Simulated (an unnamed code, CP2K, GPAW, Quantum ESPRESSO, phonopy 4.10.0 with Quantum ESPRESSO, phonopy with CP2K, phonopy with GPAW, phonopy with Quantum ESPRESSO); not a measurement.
# MoS2 (P-6m2): zone-centre modes from displaced atoms

Wanted: relaxed cell and Γ modes of MoS2 (P-6m2), from more than one program.

Calculated with Quantum ESPRESSO 7.5; DFT LDA, scalar-relativistic, plane waves, PseudoDojo norm-conserving pseudopotentials (first level).

### 1. Starting point

The cell holds 3 atoms: 1 Mo and 2 S. Cell: a = 3.170 Å, b = 3.170 Å, c = 20.000 Å, α = 90.0°, β = 90.0°, γ = 120.0°. Vacuum lies along c.

### 2. A probe with smearing

A cheap run with smearing and empty bands tells whether the crystal has a gap, which sets the smearing width and the k meshes later on.

This step: DFT LDA, scalar-relativistic, plane waves, PAW; PAW set soft_1 (unnamed code).

input.yaml reads:

```yaml
crystal:
  lattice:
    - [3.17, 0.0, 0.0]
    - [-1.585, 2.7453, 0.0]
    - [0.0, 0.0, 20.0]
  atoms:
    - { symbol: Mo, position: [0.333333, 0.666667, 0.5] }
    - { symbol: S, position: [0.666667, 0.333333, 0.5775] }
    - { symbol: S, position: [0.666667, 0.333333, 0.4225] }
kpoints:
  mp_grid: { grid: [6, 6, 1] }
hamiltonian:
  xc: lda
  pseudopotentials: { kind: paw, paw: { folder: soft_1 }, xc_functional: pbe }
scf:
  occupations: { method: gaussian, width: 0.1 }
output:
  forces: true
  stress: true
  eigenvalues: true
```

On the command line:

```sh
> dft run input.yaml --threads 2 --pin off --max-ram 5120MiB --backend cpu --events-out ev --progress --plain --runs-dir out
```

Numbers of over 12 decimals in the logs are rounded to 6 here.

Log:

```text
Warning: the atoms were moved onto the symmetric positions of the space group found under crystal.symmetry.tolerance 1.0e-5 (fractional; no operation is sought that the atoms, as they stand in a round, miss by more than twice it, and no atom is moved by as much as it), and the run uses the moved positions. Before a round's move an operation carried an atom to 4.23e-6 Å from where it should land, the largest such dist [...]
Engine: dft, aarch64-unknown-linux-gnu
Pseudopotentials: kind: paw
Pseudopotential: Mo, paw, valence charge 14, recommended cutoff 420 eV (normal), soft_1/Mo.paw
Pseudopotential: S, paw, valence charge 6, recommended cutoff 420 eV (normal), soft_1/S.paw
Functional definition: SPW92
  exchange = slater_x
  correlation = pw_c
Crystal: 3 atoms, lattice volume = 174.052 Å³
Basis set: ecut = 420 eV, 3391 PW (Γ)
Bands: 17, of which v1, the nominal top of the filled ones, is band 13 counted from 1 (12 counted from 0)
[...]
E_core_change = 0.779211  (= ΣΔE_core)
  E_smearing   = -0.000000  (= −TS)
  E_closure    = 0.000000  (closes the sum)
  Σ components = -6584.774465   (vs F -6584.774465, Δ=0.00e0)
--- Forces (eV/Å), atoms counted from 1 ---
  atom   1  Mo     0.00000000    -0.00000000    -0.00000000
  atom   2  S     -0.00000000    -0.00000000    -0.27614807
  atom   3  S     -0.00000000    -0.00000000     0.27614807
  max |Σ_I F_I| component: 1.34e-16 eV/Å
--- Stress (GPa, compression-positive) ---
       -1.631327       0.000000      -0.000000
        0.000000      -1.631327      -0.000000
       -0.000000      -0.000000      -0.786365
  P = ⅓ Tr σ = -1.3497 GPa (-13.497 kbar)
--- Band table (eV; the first three rows and the last of 7) ---
  k-point 0: bands = [... 9 lower, -2.9628, -2.7344, -2.7344, -1.1920, 1.6016, 1.6016, 1.8969, 1.8969]
  k-point 1: bands = [... 9 lower, -3.4526, -3.2906, -2.2379, -1.4771, 1.1365, 1.3861, 1.4930, 2.2134]
  k-point 2: bands = [... 9 lower, -4.0956, -2.7708, -2.5733, -2.1894, 1.0510, 1.1622, 2.2051, 2.9764]
  k-point 6: bands = [... 9 lower, -4.7293, -4.0792, -3.2940, -1.2355, 0.4596, 1.8676, 2.4186, 3.7466]
[key lines of the parts left out:]
SCF converged after 9 iterations
Free energy (F): -6584.774465 eV
Fermi energy:    -0.368259 eV
```

Run time: 1.2 s. Hardware: 2 threads of Arm Neoverse V1, shared host; peak memory 0.31 GiB.

Worked out from the results:

```yaml
gap_on_the_k_mesh: 1.652 eV
area_per_atom: 2.901 Å²
```

A gap of 1.7 eV opens on this mesh, so the crystal is taken as an insulator.

### 3. Relaxing the cell, Quantum ESPRESSO LDA

A level has its own equilibrium cell, which is sought here; levels that aren't relaxed below take the first one's cell. Plane waves with PseudoDojo NC potentials: the basis doesn't move with the atoms and converges with the cutoff.

This step: DFT LDA, scalar-relativistic, plane waves, PseudoDojo norm-conserving pseudopotentials (Quantum ESPRESSO 7.5).

relax.py reads:

```python
import os
import numpy as np
from ase.io import read, write
from ase.calculators.espresso import Espresso, EspressoProfile
from ase.constraints import FixSymmetry
from ase.optimize import BFGS
from ase.filters import FrechetCellFilter

def calculator(label):
    return Espresso(profile=EspressoProfile(command='mpirun -n 2 pw.x -nk 2', pseudo_dir=os.path.abspath('pseudo')), directory=label,
                    pseudopotentials={'Mo': 'Mo.upf', 'S': 'S.upf'}, kpts=(9, 9, 1),
                    input_data=dict(ecutwfc=84.0, ecutrho=336.0, occupations='smearing', smearing='gaussian', degauss=0.002, conv_thr=1e-10,
                                    mixing_beta=0.7, electron_maxstep=200, tprnfor=True, tstress=True))

atoms = read('POSCAR')
atoms.set_constraint(FixSymmetry(atoms, symprec=1e-3))
atoms.calc = calculator('relax')
opt = BFGS(FrechetCellFilter(atoms, mask=[1, 1, 0, 0, 0, 1]), trajectory='relax.traj')
if not opt.run(fmax=0.002, steps=80):
    raise RuntimeError('relaxation not converged')
print('cell', atoms.cell.cellpar().round(4), 'volume per atom', round(atoms.get_volume() / len(atoms), 4))
```

POSCAR reads:

```
Mo S 
 1.0000000000000000
     3.1699999999999999    0.0000000000000000    0.0000000000000000
    -1.5850000000000000    2.7452999999999999    0.0000000000000000
     0.0000000000000000    0.0000000000000000   20.0000000000000000
 Mo  S  
   1   2
Direct
  0.3333329999999999  0.6666669999999999  0.5000000000000000
  0.6666669999999999  0.3333330000000000  0.5775000000000000
  0.6666669999999999  0.3333330000000000  0.4225000000000000
```

On the command line:

```sh
> python relax.py
```

Log:

```text
[clock times left out]
Step          Energy          fmax
BFGS:    0    -2519.521535        0.581911
BFGS:    1    -2519.531724        0.451609
BFGS:    2    -2519.544428        0.198500
BFGS:    3    -2519.545584        0.171934
BFGS:    4    -2519.548357        0.002321
BFGS:    5    -2519.548358        0.000052
cell [  3.1206   3.1206  20.      90.      90.     120.    ] volume per atom 56.224
```

Step by step:

```csv
step,energy less that of the first step (eV),largest force (eV/Å),volume (Å³)
1,0.0000,0.2718,174.05
2,-0.0102,0.1402,173.09
3,-0.0229,0.1985,170.23
4,-0.0240,0.1719,169.94
5,-0.0268,0.0023,168.67
6,-0.0268,0.0000,168.67
```

```
cell as run  before  after  change
      a (Å)   3.170  3.121  -1.6 %
      b (Å)   3.170  3.121  -1.6 %
```

The relaxed structure:

```xyz
3
Lattice="3.1206 0.0000 0.0000 -1.5603 2.7025 0.0000 0.0000 0.0000 20.0000" Properties=species:S:1:pos:R:3
Mo    0.0000    1.8017   10.0000
S     1.5603    0.9008   11.5531
S     1.5603    0.9008    8.4469
```

Worked out from the results:

| Item | Value |
| --- | --- |
| area per atom | 2.811 Å² |

The cutoff is raised for this step, since the stress converges more slowly than the forces and a low one would shrink the cell.

### 4. Forces on displaced atoms, Quantum ESPRESSO LDA (own cell)

At the zone centre all cells move alike, so single atoms of the unit cell are moved, by 0.02 Å along the few directions that symmetry leaves unlike. In this tall cell the chosen directions point almost along c, so the in-plane shifts are only some thousandths of an Å and the in-plane and shear modes carry more noise.

forces.py reads:

```python
import os
import numpy as np
from ase.io import read, write
from ase.calculators.espresso import Espresso, EspressoProfile
from glob import glob

def calculator(label):
    return Espresso(profile=EspressoProfile(command='mpirun -n 2 pw.x -nk 2', pseudo_dir=os.path.abspath('pseudo')), directory=label,
                    pseudopotentials={'Mo': 'Mo.upf', 'S': 'S.upf'}, kpts=(9, 9, 1),
                    input_data=dict(ecutwfc=72.0, ecutrho=288.0, occupations='smearing', smearing='gaussian', degauss=0.002, conv_thr=1e-10,
                                    mixing_beta=0.7, electron_maxstep=200, tprnfor=True, tstress=False))

forces = []
for name in sorted(glob('POSCAR-*')):
    atoms = read(name, format='vasp')
    atoms.calc = calculator(name.replace('POSCAR', 'disp'))
    forces.append(atoms.get_forces())
    print(name, 'energy', round(atoms.get_potential_energy(), 6), 'eV  largest force', round(float(abs(forces[-1]).max()), 5), 'eV/A', flush=True)
np.save('forces.npy', np.array(forces))
```

POSCAR reads:

```
Mo S 
 1.0000000000000000
     3.1206206989748706    0.0000000000000000    0.0000000000000000
    -1.5603103744874345    2.7025367864540324    0.0000000000000000
     0.0000000000000000    0.0000000000000000   20.0000000000000000
 Mo  S  
   1   2
Direct
  0.3333333333333334  0.6666666666666666  0.5000000000000000
  0.6666666666666666  0.3333333333333334  0.5776541000000001
  0.6666666666666666  0.3333333333333334  0.4223459000000001
```

displace.py reads:

```python
import phonopy
from phonopy.interface.calculator import read_crystal_structure, write_supercells_with_displacements

cell, info = read_crystal_structure('POSCAR', interface_mode='vasp')
ph = phonopy.Phonopy(cell, supercell_matrix=[1, 1, 1], primitive_matrix='P')
ph.generate_displacements(distance=0.02)
write_supercells_with_displacements('vasp', ph.supercell, ph.supercells_with_displacements)
ph.save('phonopy_disp.yaml')
print(len(ph.supercells_with_displacements), 'displaced supercells of', len(ph.supercell), 'atoms')
```

On the command line:

```sh
> python displace.py
> python forces.py
```

Log:

```text
POSCAR-001 energy -2519.538087 eV  largest force 0.63809 eV/A
POSCAR-002 energy -2519.540974 eV  largest force 0.34877 eV/A
POSCAR-003 energy -2519.540863 eV  largest force 0.36538 eV/A
```

The largest force components lie between 0.35 and 0.64 eV/Å.

### 5. From forces to phonons, Quantum ESPRESSO LDA (own cell)

Forces over shifts give the constants, symmetry fills in the rest, and the drift of the forces is removed so that the acoustic modes vanish at Γ.

phonons.py reads:

```python
import numpy as np
import phonopy

ph = phonopy.load('phonopy_disp.yaml', produce_fc=False, is_nac=False)
f = np.load('forces.npy')
ph.forces = f - f.mean(axis=1, keepdims=True)
ph.produce_force_constants()
ph.symmetrize_force_constants()
ph.run_qpoints([[0, 0, 0]])
print('THz', np.round(ph.qpoints.frequencies[0], 3))
ph.set_irreps([0, 0, 0], degeneracy_tolerance=0.05)
ph.show_irreps()
```

On the command line:

```sh
> python phonons.py
```

Log:

```text
THz [-0.     0.     0.     8.7    8.7   11.776 11.776 12.344 14.329]

-------------------------------
  Irreducible representations
-------------------------------
q-point: [0. 0. 0.]
Point group: -6m2
Point group at q-point: -6m2

Original rotation matrices:

     1         2         3         4         5         6
 --------  --------  --------  --------  --------  --------
  1  0  0  -1  1  0   0 -1  0   1  0  0  -1  1  0   0 -1  0
  0  1  0  -1  0  0   1 -1  0   0  1  0  -1  0  0   1 -1  0
  0  0  1   0  0 -1   0  0  1   0  0 -1   0  0  1   0  0 -1

     7         8         9        10        11        12
 --------  --------  --------  --------  --------  --------
  0 -1  0   1  0  0  -1  1  0   0 -1  0   1  0  0  -1  1  0
 -1  0  0   1 -1  0   0  1  0  -1  0  0   1 -1  0   0  1  0
  0  0 -1   0  0  1   0  0 -1   0  0  1   0  0 -1   0  0  1

Transformation matrix:

 1.000  0.000  0.000
 0.000  1.000  0.000
 0.000  0.000  1.000

Rotation matrices after transformation matrix:

     E        S3        C3        sgh       C3        S3
 --------  --------  --------  --------  --------  --------
  1  0  0  -1  1  0   0 -1  0   1  0  0  -1  1  0   0 -1  0
  0  1  0  -1  0  0   1 -1  0   0  1  0  -1  0  0   1 -1  0
  0  0  1   0  0 -1   0  0  1   0  0 -1   0  0  1   0  0 -1

    C'2       sgv       C'2       sgv       C'2       sgv
 --------  --------  --------  --------  --------  --------
  0 -1  0   1  0  0  -1  1  0   0 -1  0   1  0  0  -1  1  0
 -1  0  0   1 -1  0   0  1  0  -1  0  0   1 -1  0   0  1  0
  0  0 -1   0  0  1   0  0 -1   0  0  1   0  0 -1   0  0  1

Character table:

  1 (  -0.000): Not found. Try adjusting tolerance value in IRREPS.
    ( 3,   0.0) ( 2, 180.0) ( 0,   0.0) ( 1,   0.0) ( 0,   0.0) ( 2, 180.0)
    ( 1, 180.0) ( 1,   0.0) ( 1, 180.0) ( 1,   0.0) ( 1, 180.0) ( 1,   0.0)

  4 (   8.700): E''
    ( 2,   0.0) ( 1,   0.0) ( 1, 180.0) ( 2, 180.0) ( 1, 180.0) ( 1,   0.0)
    ( 0,   0.0) ( 0,   0.0) ( 0,   0.0) ( 0,   0.0) ( 0,   0.0) ( 0,   0.0)

  6 (  11.776): E'
    ( 2,   0.0) ( 1, 180.0) ( 1, 180.0) ( 2,   0.0) ( 1, 180.0) ( 1, 180.0)
    ( 0,   0.0) ( 0,   0.0) ( 0,   0.0) ( 0,   0.0) ( 0,   0.0) ( 0,   0.0)

  8 (  12.344): A1'
    ( 1,   0.0) ( 1,   0.0) ( 1,   0.0) ( 1,   0.0) ( 1,   0.0) ( 1,   0.0)
    ( 1,   0.0) ( 1,   0.0) ( 1,   0.0) ( 1,   0.0) ( 1,   0.0) ( 1,   0.0)

  9 (  14.329): A2''
    ( 1,   0.0) ( 1, 180.0) ( 1,   0.0) ( 1, 180.0) ( 1,   0.0) ( 1, 180.0)
    ( 1, 180.0) ( 1,   0.0) ( 1, 180.0) ( 1,   0.0) ( 1, 180.0) ( 1,   0.0)
```

Worked out from the results:

```
highest optical zone-centre mode (no LO-TO term) : 478.0 cm⁻¹
lowest optical zone-centre mode                  : 290.2 cm⁻¹
```

No LO-TO term; unit eigenvectors of the mass-weighted matrix. Modes at Γ, with each element's share of the kinetic energy:

```
mode  frequency (cm⁻¹)  Mo %  S %
   1               0.0    60   40
   2               0.0    60   40
   3               0.0    60   40
   4             290.2     0  100
   5             290.2     0  100
   6             392.8    40   60
   7             392.8    40   60
   8             411.7     0  100
   9             478.0    40   60
```

Displacements in mode 5 (290.2 cm⁻¹), the largest set to 1:
```
Mo1  0.00  0.00  0.00
S2   0.27  1.00  0.00
S3  -0.27 -1.00  0.00
```

Displacements in mode 8 (411.7 cm⁻¹), the largest set to 1:
```
Mo1  0.00  0.00  0.00
S2   0.00  0.00  1.00
S3   0.00  0.00 -1.00
```

The lowest optical mode at Γ lies at 290 cm⁻¹.

### 6. Relaxing the atoms, CP2K LDA DZVP-MOLOPT-SR-GTH

The cell is kept, and the atoms are brought to rest at this level, so that the force constants belong to its own geometry. Gaussian orbitals (DZVP-MOLOPT-SR-GTH) carry the states and a plane-wave grid the density; both limit the forces.

This step: DFT LDA, Gaussian and plane waves, DZVP-MOLOPT-SR-GTH basis, GTH pseudopotentials (CP2K 2026.2).

relax.py reads:

```python
import os
import numpy as np
from ase.io import read, write
from ase.units import Rydberg
from ase.calculators.cp2k import CP2K
from ase.constraints import FixSymmetry
from ase.optimize import BFGS

INP = '''&FORCE_EVAL
 &DFT
  &XC
   &XC_FUNCTIONAL PADE
   &END
  &END
  &MGRID
   REL_CUTOFF 60
  &END
  &QS
   EPS_DEFAULT 1E-12
  &END
  &KPOINTS
   SCHEME MONKHORST-PACK 9 9 1
   GAMMA_CENTERED T
  &END
  &SCF
   EPS_SCF 2E-8
   SCF_GUESS ATOMIC
   ADDED_MOS 8
   &DIAGONALIZATION
   &END
   &MIXING
    METHOD BROYDEN_MIXING
    ALPHA 0.2
    NBUFFER 10
   &END
   &SMEAR
    METHOD FERMI_DIRAC
    ELECTRONIC_TEMPERATURE 300
   &END
  &END
 &END
&END'''

def calculator(label):
    return CP2K(command='mpirun -n 2 cp2k.psmp -s', label=label, xc=None, basis_set='DZVP-MOLOPT-SR-GTH', basis_set_file='BASIS_MOLOPT',
                potential_file='GTH_POTENTIALS', pseudo_potential='GTH-PADE', cutoff=800 * Rydberg, max_scf=200,
                stress_tensor=False, print_level='MEDIUM', inp=INP)

atoms = read('POSCAR')
atoms.set_constraint(FixSymmetry(atoms, symprec=1e-3))
atoms.calc = calculator('relax')
opt = BFGS(atoms, trajectory='relax.traj')
if not opt.run(fmax=0.002, steps=80):
    raise RuntimeError('relaxation not converged')
print('cell', atoms.cell.cellpar().round(4), 'volume per atom', round(atoms.get_volume() / len(atoms), 4))
```

POSCAR is that of step 4.

On the command line:

```sh
> python relax.py
```

Log:

```text
[clock times left out]
Step          Energy          fmax
BFGS:    0    -2415.928927        0.177024
BFGS:    1    -2415.929689        0.124408
BFGS:    2    -2415.930440        0.001412
cell [  3.1206   3.1206  20.      90.      90.     120.    ] volume per atom 56.2239
```

Relaxation path:

```csv
step,energy less that of the first step (eV),largest force (eV/Å)
1,0.0000,0.1770
2,-0.0008,0.1244
3,-0.0015,0.0014
```

The relaxed structure:

```cif
data_structure
_symmetry_space_group_name_H-M 'P 1'
_symmetry_Int_Tables_number 1
_cell_length_a 3.1206
_cell_length_b 3.1206
_cell_length_c 20.0000
_cell_angle_alpha 90.000
_cell_angle_beta 90.000
_cell_angle_gamma 120.000
_cell_volume 168.67
loop_
_atom_site_label
_atom_site_type_symbol
_atom_site_fract_x
_atom_site_fract_y
_atom_site_fract_z
_atom_site_occupancy
Mo1 Mo 0.33333 0.66667 0.50000 1
S2 S 0.66667 0.33333 0.57808 1
S3 S 0.66667 0.33333 0.42192 1
```

The free energy falls by 0.5 meV an atom, and the optimiser's largest gradient ends at 0.001 eV/Å.

### 7. Forces on displaced atoms, CP2K LDA DZVP-MOLOPT-SR-GTH

In this tall cell the chosen directions point almost along c, so the in-plane shifts are only some thousandths of an Å and the in-plane and shear modes carry more noise.

forces.py reads:

```python
import os
import numpy as np
from ase.io import read, write
from ase.units import Rydberg
from ase.calculators.cp2k import CP2K
from glob import glob

INP = '''&FORCE_EVAL
 &DFT
  &XC
   &XC_FUNCTIONAL PADE
   &END
  &END
  &MGRID
   REL_CUTOFF 60
  &END
  &QS
   EPS_DEFAULT 1E-12
  &END
  &KPOINTS
   SCHEME MONKHORST-PACK 9 9 1
   GAMMA_CENTERED T
  &END
  &SCF
   EPS_SCF 2E-8
   SCF_GUESS ATOMIC
   ADDED_MOS 8
   &DIAGONALIZATION
   &END
   &MIXING
    METHOD BROYDEN_MIXING
    ALPHA 0.2
    NBUFFER 10
   &END
   &SMEAR
    METHOD FERMI_DIRAC
    ELECTRONIC_TEMPERATURE 300
   &END
  &END
 &END
&END'''

def calculator(label):
    return CP2K(command='mpirun -n 2 cp2k.psmp -s', label=label, xc=None, basis_set='DZVP-MOLOPT-SR-GTH', basis_set_file='BASIS_MOLOPT',
                potential_file='GTH_POTENTIALS', pseudo_potential='GTH-PADE', cutoff=800 * Rydberg, max_scf=200,
                stress_tensor=False, print_level='MEDIUM', inp=INP)

forces = []
for name in sorted(glob('POSCAR-*')):
    atoms = read(name, format='vasp')
    atoms.calc = calculator(name.replace('POSCAR', 'disp'))
    forces.append(atoms.get_forces())
    print(name, 'energy', round(atoms.get_potential_energy(), 6), 'eV  largest force', round(float(abs(forces[-1]).max()), 5), 'eV/A', flush=True)
    atoms.calc.close()
np.save('forces.npy', np.array(forces))
```

POSCAR reads:

```
Mo S 
 1.0000000000000000
     3.1206206989748706    0.0000000000000000    0.0000000000000000
    -1.5603103244874350    2.7025368153215457    0.0000000000000000
     0.0000000000000000    0.0000000000000000   20.0000000000000000
 Mo  S  
   1   2
Direct
  0.3333333333333333  0.6666666666666666  0.5000000000000000
  0.6666666666666666  0.3333333333333333  0.5780795000000000
  0.6666666666666666  0.3333333333333333  0.4219205000000000
```

displace.py is that of step 4.

On the command line:

```sh
> python displace.py
> python forces.py
```

Log:

```text
POSCAR-001 energy -2415.923987 eV  largest force 0.64241 eV/A
POSCAR-002 energy -2415.926896 eV  largest force 0.35238 eV/A
POSCAR-003 energy -2415.926725 eV  largest force 0.37214 eV/A
```

Numbers from this step:

```yaml
net_force_left_over_by_displaced_cell: 1.00e-5, 0, 0 eV/Å
```

The largest force components lie between 0.35 and 0.64 eV/Å.

[end of part 1 of 2]

[Host names and launcher messages were left out of these logs when they were recorded.]

[Logs are printed without paths, hosts, clocks, repeated set-up lines and the standing remarks that a program may print on its own settings, such as how far it seeks lower states.]

[Hosts, paths, dates, database ids (printed as entryN), source tags and the programs' standing remarks are cut or masked in the printed files.]
